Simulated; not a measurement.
# InB2 (built on the sites of a database entry of YAl2): from the cell to its phonons, part 2 of 2

Task: relax InB2 (built on the sites of a database entry of YAl2), then find its harmonic phonons.

DFT PBEsol, scalar-relativistic, plane waves, norm-conserving pseudopotentials.

So far. Step 4 (Relaxing to small forces for the phonons): The forces vanish by symmetry and the pressure is 0.000 GPa, within the tolerances set. The cell now holds 11.94 Å³/atom. The relaxed cell has a = 6.593 Å (conventional setting).

The structure was built from a prototype and need not be the compound's stable phase.

**5. Linear response at the zone centre**

The zone centre comes first: it holds the modes that light can see, as far as symmetry allows. No field response is asked, since the mesh shows no gap.

Contents of input.yaml:

```yaml
crystal:
  lattice:
    - [0.0, 3.296251107, 3.296251107]
    - [3.296251107, 0.0, 3.296251107]
    - [3.296251107, 3.296251107, 0.0]
  atoms:
    - { symbol: In, position: [0.75, 0.75, 0.75] }
    - { symbol: In, position: [0.5, 0.5, 0.5] }
    - { symbol: B, position: [0.125, 0.625, 0.125] }
    - { symbol: B, position: [0.125, 0.125, 0.625] }
    - { symbol: B, position: [0.625, 0.125, 0.125] }
    - { symbol: B, position: [0.125, 0.125, 0.125] }
kpoints:
  mp_grid: { grid: [12, 12, 12] }
hamiltonian:
  xc: pbesol
  pseudopotentials: { kind: nc }
scf:
  occupations: { method: methfessel_paxton, width: 0.2 }
output:
  eigenvalues: true
phonons:
  method: dfpt
```

Launch:

```console
dft run input.yaml --threads 8 --pin off --max-ram 14336MiB --backend cpu --events-out ev --progress --plain --runs-dir out
```

Numbers of over 12 decimals in the logs are rounded to 6 here.

What it wrote:

```text
[...]
Crystal: 6 atoms, lattice volume = 71.629 Å³
Basis set: ecut = 1034.032677 eV, 5329 PW (Γ), exchange–correlation on 120×120×120 points (8 copies of the dense FFT grid, shifted against one another)
Bands: 25, of which v1, the nominal top of the filled ones, is band 19 counted from 1 (18 counted from 0)
Symmetry: 48 space group operations
k-points: 476 of 1728 (irreducible under 2 space group operations, time reversal used)
[...]
SCF iter   1: F=—  HF=-3918.016036 eV  |F-HF|=—  |Δ(HF+E_count)|=         —  Δρ=2.88e-2  dr2=1.57e0  ethr=3.10e-3  ⟨swp⟩=5.8  Hψ=48961  notcnv=0
[...]
SCF iter   9: F=-3917.511402 eV  HF=-3917.511402 eV  |F-HF|=1.36e-12  |Δ(HF+E_count)|=  2.73e-11  S|Δr|=    0.00e0  Δρ=5.78e-8  dr2=1.84e-12  ethr=1.00e-12  ⟨swp⟩=16.1  Hψ=92664  notcnv=0
SCF 1 converged in 9 iterations: F = -3917.511402 eV  dr2 = 1.84e-12
DFPT response loops at Γ: preconditioner auto → Kerker (q_TF=auto, 2.455 Å⁻¹) (partly filled bands, converged f_vac=0.000); β = 1.00, the filter's whole step (`scf.mixing.beta` (0.50) is not read by the response loops under this deck's `scf.mixing.preconditioner`; to damp them name `kerker` or `kerker_dos`, under which they read `scf.mixing.beta`, and type it under 1.00, their step now; both keys bind the ground state too); Broyden in place of MSR1
SCF converged after 9 iterations
[...]
Free energy (F): -3917.511402 eV
[...]
Internal energy: -3917.512925 eV  (E = F + TS)
E sigma→0 (E₀):  -3917.511783 eV
Entropy (-TS):   0.001523 eV (0.254 meV/atom)
Fermi energy:    12.565311 eV
[...]
--- Band table (eV; the first three rows and the last of 476) ---
  k-point 0: bands = [... 15 lower, 9.2546, 9.2546, 9.2546, 9.5090, 11.5714, 11.5714, 13.4693, 13.4693, ... 2 higher]
  k-point 1: bands = [... 15 lower, 9.4957, 9.4957, 9.5497, 10.3582, 11.2140, 11.2140, 12.8645, 13.9658, ... 2 higher]
  k-point 2: bands = [... 15 lower, 9.7901, 9.7901, 9.9520, 10.7998, 10.7998, 11.6136, 12.3341, 14.9642, ... 2 higher]
  k-point 475: bands = [... 15 lower, 9.0528, 10.2536, 10.2536, 14.2939, 14.2939, 14.3657, 14.3657, 16.5689, ... 2 higher]
--- Phonons (Γ-DFPT): 2 representative perturbations + reference, on 476 of 1728 k-points (Σ response iterations 6) ---
  k mesh reduced under 2 symmetry operations, with k and −k counted as one. Each operation leaves every solved perturbation unchanged. A smaller set is not used because it would not reduce the number of displacements times k-points to solve
  ASR residual: 8.240e-5 → 0.000e0 eV/Å²; symmetrization residual: 1.827e-6 eV/Å²
  ASR residual per site (eV/Å²): 8.24e-5 8.24e-5 1.10e-5 1.10e-5 1.10e-5 1.10e-5
  Γ frequencies (cm⁻¹): -512.39 -512.39 -512.39 -503.10 -271.70 -271.70 0.00 0.00 0.00 157.62 157.62 157.62 208.68 208.68 208.68 230.20 230.20 230.20
  non-analytic LO–TO correction: not included (Born effective charges unavailable; polar crystals: no LO–TO splitting at Γ)
```

The job ended after 65 s (8 threads of Intel Xeon Platinum 8488C (Sapphire Rapids), shared host; peak memory 7.8 GiB; 8.3 min of CPU time).

The column dr2 measures how far the density is from self-consistency, as an energy; F and HF (Harris–Foulkes) agree once it is small.

Numbers from this step:

```
sum-rule residual before enforcement                    : 8.24e-5 eV/Å²
point group                                             : m-3m
highest optical mode at the zone centre (no LO-TO term) : 230.2 cm⁻¹
lowest optical zone-centre mode                         : -512.4 cm⁻¹
```

Patterns of degenerate modes are one choice out of their space. The modes at Γ (shares of kinetic energy by element, %) (negative means imaginary):

| mode | frequency (cm⁻¹) | symmetry | In % | B % |
| --- | --- | --- | --- | --- |
| 1 | -512.4 | T1u | 1 | 99 |
| 2 | -512.4 | T1u | 1 | 99 |
| 3 | -512.4 | T1u | 1 | 99 |
| 4 | -503.1 | A2u | 0 | 100 |
| 5 | -271.7 | Eu | 0 | 100 |
| 6 | -271.7 | Eu | 0 | 100 |
| 7 | 0.0 | acoustic | 84 | 16 |
| 8 | 0.0 | acoustic | 84 | 16 |
| 9 | 0.0 | acoustic | 84 | 16 |
| 10 | 157.6 | T2g | 100 | 0 |
| 11 | 157.6 | T2g | 100 | 0 |
| 12 | 157.6 | T2g | 100 | 0 |
| 13 | 208.7 | T1u | 15 | 85 |
| 14 | 208.7 | T1u | 15 | 85 |
| 15 | 208.7 | T1u | 15 | 85 |
| 16 | 230.2 | T2u | 0 | 100 |
| 17 | 230.2 | T2u | 0 | 100 |
| 18 | 230.2 | T2u | 0 | 100 |

Displacements in mode 1 (-512.4 cm⁻¹), the largest set to 1:
```
In1  0.00 -0.05  0.01
In2  0.00 -0.05  0.01
B3  -1.00  0.46 -0.85
B4   1.00  0.46 -0.85
B5  -0.56  0.02  0.71
B6   0.56  0.02  0.71
```

Displacements in mode 15 (208.7 cm⁻¹), the largest set to 1:
```
In1 -0.18 -0.01 -0.01
In2 -0.18 -0.01 -0.01
B3   0.97  0.26 -0.09
B4   0.98 -0.10  0.27
B5   1.00  0.23  0.25
B6   0.95 -0.13 -0.11
```

Before it was imposed, the acoustic sum rule was missed by 8.2e-5 eV/Å². Small misses are needed for a sound result but don't prove that mesh and cutoff are converged. The lowest optical mode is imaginary, 512.4i cm⁻¹, so the energy falls along it.

**6. Response at finite wavevector**

Stability and thermal properties need the whole zone. Linear response on a 4×4×4 q mesh gives force constants as far as a supercell of that size would.

Edit input.yaml of step 5 so:

```diff
@@ -23 +23,8 @@
   method: dfpt
+  qmesh: [4, 4, 4]
+  temperatures: { t_max: 1000, t_step: 50 }
+  qpath:
+    path:
+      - [[0.0, 0.0, 0.0], [0.5, 0.0, 0.5], [0.625, 0.25, 0.625]]
+      - [[0.375, 0.375, 0.75], [0.0, 0.0, 0.0], [0.5, 0.5, 0.5], [0.5, 0.25, 0.75], [0.5, 0.0, 0.5]]
+    npoints: 10
```

What it wrote:

```text
Warning: phonons: the dynamical matrix that this run interpolates holds no multipole term above the dipole-dipole one, and a site of this crystal is no centre of inversion, so its interpolated transverse optical and acoustic branches and sound speeds can stay off near Gamma, and the density of states and the thermodynamics with them. What a run solves at a wave vector of phonons.qpoints, Gamma apart, where the deck admits one, is free of this, and under fd what a larger phonons.supercell samples
Engine: dft, x86_64-unknown-linux-gnu
Pseudopotentials: kind: nc
Pseudopotential: In, nc, valence charge 13, recommended cutoff 952.398519 eV (normal), In.nc.paw (PseudoDojo's, or run here from an input of PseudoDojo's: the run reads no file of this project's for it)
Pseudopotential: B, nc, valence charge 3, recommended cutoff 1034.032677 eV (normal), B.nc.paw (PseudoDojo's, or run here from an input of PseudoDojo's: the run reads no file of this project's for it)
Functional definition: PBEsol
  exchange = pbesol_x
  correlation = pbesol_c
Crystal: 6 atoms, lattice volume = 71.629 Å³
Basis set: ecut = 1034.032677 eV, 5329 PW (Γ), exchange–correlation on 120×120×120 points (8 copies of the dense FFT grid, shifted against one another)
Bands: 25, of which v1, the nominal top of the filled ones, is band 19 counted from 1 (18 counted from 0)
Symmetry: 48 space group operations
k-points: 72 of 1728
Non-local potential: In, projectors of the file, l = 0: 2, l = 1: 2, l = 2: 2
Non-local potential: B, projectors of the file, l = 0: 2, l = 1: 2
Initial density: superposition of atomic densities (chi_scale 0.1, normalization cell, long waves kept (reshape's long-wave potential 0.00 eV rms))
Initial wavefunctions: pseudopotential atomic-orbital guess
Functional: x = pbesol(κ = 0.804, μ = 0.123457), c = pbesol(β = 0.046)
SCF iter   1: F=—  HF=-3918.016050 eV  |F-HF|=—  |Δ(HF+E_count)|=         —  Δρ=2.88e-2  dr2=1.57e0  ethr=3.10e-3  ⟨swp⟩=5.7  Hψ=7398  notcnv=0
preconditioner: auto → Kerker (q_TF=auto, 2.455 Å⁻¹)  [metal: Δε(μ)=0.037 eV  Ē_g=12.240 eV  σ=0.200 eV  W_gap=0.16  n_scr=14 (ndim 8)  ℏωp=27.0 eV  f_vac=0.000  D(μ)=2.15/eV (n_scr^D=14)]
SCF iter   2: F=—  HF=-3917.682540 eV  |F-HF|=—  |Δ(HF+E_count)|=   3.34e-1  S|Δr|=    0.00e0  Δρ=1.77e-2  dr2=5.43e-1  ethr=3.10e-3  ⟨swp⟩=1.3  Hψ=2416  notcnv=0  defer=2
SCF iter   3: F=—  HF=-3917.511539 eV  |F-HF|=—  |Δ(HF+E_count)|=   1.71e-1  S|Δr|=    0.00e0  Δρ=3.00e-3  dr2=3.90e-3  ethr=1.43e-3  ⟨swp⟩=2.3  Hψ=2901  notcnv=0  defer=2
SCF iter   4: F=—  HF=-3917.511490 eV  |F-HF|=—  |Δ(HF+E_count)|=   4.93e-5  S|Δr|=    0.00e0  Δρ=2.93e-4  dr2=5.53e-5  ethr=1.03e-5  ⟨swp⟩=2.7  Hψ=3478  notcnv=0  defer=13
[...]
NSCF: frozen V_eff on 476 k-points
DFPT response loops at q = (0, 0, 0) (fractional): preconditioner auto → Kerker (q_TF=auto, 2.455 Å⁻¹) (partly filled bands, converged f_vac=0.000); β = 1.00, the filter's whole step (`scf.mixing.beta` (0.50) is not read by the response loops under this deck's `scf.mixing.preconditioner`; to damp them name `kerker` or `kerker_dos`, under which they read `scf.mixing.beta`, and type it under 1.00, their step now; both keys bind the ground state too); Broyden in place of MSR1
NSCF: frozen V_eff on 3456 k-points
NSCF: frozen V_eff on 3456 k-points
phonons.qmesh, q = [0.0000, 0.0000, 0.2500]: its response loops start from zero, take more passes and end by a threshold: the memory limit or budget leaves too little room for the subspace of the ground state's own states beside the solves, or none could be made (phonons.method)
NSCF: frozen V_eff on 3456 k-points
Step stopped at a memory limit. What follows is not a result of the run: it is the report of the last solve that finished, which converged after 9 SCF iterations.
Free energy (F): -3917.511402 eV
Harris-Foulkes:  -3917.511402 eV  (|F-HF|=1.36e-12)
Internal energy: -3917.512925 eV  (E = F + TS)
E sigma→0 (E₀):  -3917.511783 eV
Entropy (-TS):   0.001523 eV (0.254 meV/atom)
Fermi energy:    12.565311 eV
--- Per-component energies (eV) ---
  E_band       = 81.405761
  E_kinetic    = 2465.253368
  E_local      = -2350.395023  (includes V_loc(G=0)·N_el)
  E_nonlocal   = -785.871153
  E_hartree    = 764.818915
  E_xc         = -1205.609321
  E_vxc        = -777.219324  (∫ρ·V_xc dr)
  E_ewald      = -2805.709711
  E_smearing   = 0.001523  (= −TS)
  E_closure    = 0.000000  (closes the sum)
  Σ components = -3917.511402   (vs F -3917.511402, Δ=0.00e0)
--- Band table (eV; the first three rows and the last of 72) ---
  k-point 0: bands = [... 15 lower, 9.2546, 9.2546, 9.2546, 9.5090, 11.5714, 11.5714, 13.4693, 13.4693, ... 2 higher]
  k-point 1: bands = [... 15 lower, 9.4957, 9.4957, 9.5497, 10.3582, 11.2140, 11.2140, 12.8645, 13.9658, ... 2 higher]
  k-point 2: bands = [... 15 lower, 9.7901, 9.7901, 9.9520, 10.7998, 10.7998, 11.6136, 12.3341, 14.9642, ... 2 higher]
  k-point 71: bands = [... 15 lower, 9.0528, 10.2536, 10.2536, 14.2939, 14.2939, 14.3657, 14.3657, 16.5689, ... 2 higher]
End of that report.
Error: memory limit exceeded: the `dfpt response` phase needs 14.87 GiB against the run's memory maximum of 14.00 GiB; largest carriers: scf state 6.97 GiB, retained responses 2.85 GiB, fixed right-hand sides 2.84 GiB, plane-wave basis 1.10 GiB, unmodelled-tail allowance 0.47 GiB; wavefunction blocks cannot be spilled: a `phonons` calculation is not among those that spill (`scf`, `evaluate`, and `md` and `relax` at a fixed cell)
with nothing else changed it takes a maximum of at least 14.88 GiB, with nothing to spare, and 16.37 GiB leaves up to a tenth: --max-ram 16.37GiB where that set the maximum, else more of the term that did, and with no share typed, where 16.37 GiB is over 0.88 of the host's memory or its container's limit, a share of 0.88 or more that holds the maximum too (--max-ram-frac F), where one does; The budget is ten eleventh [...]
```

Run time: 4.2 min. Hardware: 8 threads; peak memory 9.5 GiB.

The run ended with an error after its SCF cycle had converged; no result of it is taken.

The program's message: “memory limit exceeded: the `dfpt response` phase needs 14.87 GiB against the run's memory maximum of 14.00 GiB; largest carriers: scf state 6.97 GiB, retained responses 2.85 GiB, fixed right-hand side …”

**7. Another isotope, element B, natural mass 10.81 amu**

An isotope changes the mass and not the force constants, so no new electronic calculation is needed; the shifts show which modes move this element.

The same force constants with the mass of B changed from 10.810 to 10.013 u (phonopy, no LO-TO term). Both lists are sorted by frequency; levels can cross, so a row need not hold one and the same mode. Modes under 3 cm⁻¹ are left out. Isotope shifts, by row:

| q | rank | natural mass (cm⁻¹) | changed mass (cm⁻¹) |
| --- | --- | --- | --- |
| 0 0 0 | 1 | -512.4 | -532.2 |
| 0 0 0 | 2 | -512.4 | -532.2 |
| 0 0 0 | 3 | -512.4 | -532.2 |
| 0 0 0 | 4 | -503.1 | -522.7 |
| 0 0 0 | 5 | -271.7 | -282.3 |
| 0 0 0 | 6 | -271.7 | -282.3 |
| 0 0 0 | 10 | 157.6 | 157.6 |
| 0 0 0 | 11 | 157.6 | 157.6 |
| 0 0 0 | 12 | 157.6 | 157.6 |
| 0 0 0 | 13 | 208.7 | 215.6 |
| 0 0 0 | 14 | 208.7 | 215.6 |
| 0 0 0 | 15 | 208.7 | 215.6 |
| 0 0 0 | 16 | 230.2 | 239.2 |
| 0 0 0 | 17 | 230.2 | 239.2 |
| 0 0 0 | 18 | 230.2 | 239.2 |

A mode of this element alone would shift by +3.90 %. The highest zone-centre frequency without the field goes from 230.2 to 239.2 cm⁻¹ (+3.9 %).

**8. Isotope substitution, element In, natural mass 114.818 amu**

The same for In, from 114.82 to 112.90 u.

The same force constants with the mass of In changed from 114.818 to 112.904 u (phonopy, no LO-TO term). Both lists are sorted by frequency; levels can cross, so a row need not hold one and the same mode. Modes under 3 cm⁻¹ are left out. Isotope shifts, by row:

```
    q  rank  natural mass (cm⁻¹)  changed mass (cm⁻¹)
0 0 0     1               -512.4               -512.4
0 0 0     2               -512.4               -512.4
0 0 0     3               -512.4               -512.4
0 0 0     4               -503.1               -503.1
0 0 0     5               -271.7               -271.7
0 0 0     6               -271.7               -271.7
0 0 0    10                157.6                158.9
0 0 0    11                157.6                158.9
0 0 0    12                157.6                158.9
0 0 0    13                208.7                208.9
0 0 0    14                208.7                208.9
0 0 0    15                208.7                208.9
0 0 0    16                230.2                230.2
0 0 0    17                230.2                230.2
0 0 0    18                230.2                230.2
```

A mode of this element alone would shift by +0.84 %. The highest zone-centre frequency without the field goes from 230.2 to 230.2 cm⁻¹ (+0.0 %).

**9. Outcome**

| Item | Value |
| --- | --- |
| space group after relaxation (within 0.01 Å) | Fd-3m |
| volume per atom | 11.9 Å³ |
| electronic character | no gap on this mesh |
| highest optical mode at the zone centre (no LO-TO term) | 230 cm⁻¹ |
| lowest optical zone-centre mode | -512 cm⁻¹ |
| imaginary modes at Γ (the only wavevector solved) | yes |

What this shows: A zone-centre mode is imaginary (512.4i cm⁻¹), so this structure is not a minimum of the energy. The optical modes at Γ span -512 to 230 cm⁻¹ (negative means imaginary). No dispersion was computed. The highest mode in this list at Γ, 230.2 cm⁻¹, is mostly motion of B (100 % of the kinetic energy). With no gap, or one that is small against the smearing, the frequencies hang on the k mesh and the smearing, most of all near Kohn anomalies. The starting cell was built on a prototype and not taken from a measurement, so the phase need not exist. These are harmonic frequencies at zero temperature: anharmonic shifts, linewidths and thermal expansion are left out.

[Logs are printed without paths, hosts, clocks, repeated set-up lines and the standing remarks that a program may print on its own settings, such as how far it seeks lower states.]

[Hosts, paths, dates, database ids (printed as entryN), source tags and the programs' standing remarks are cut or masked in the printed files.]
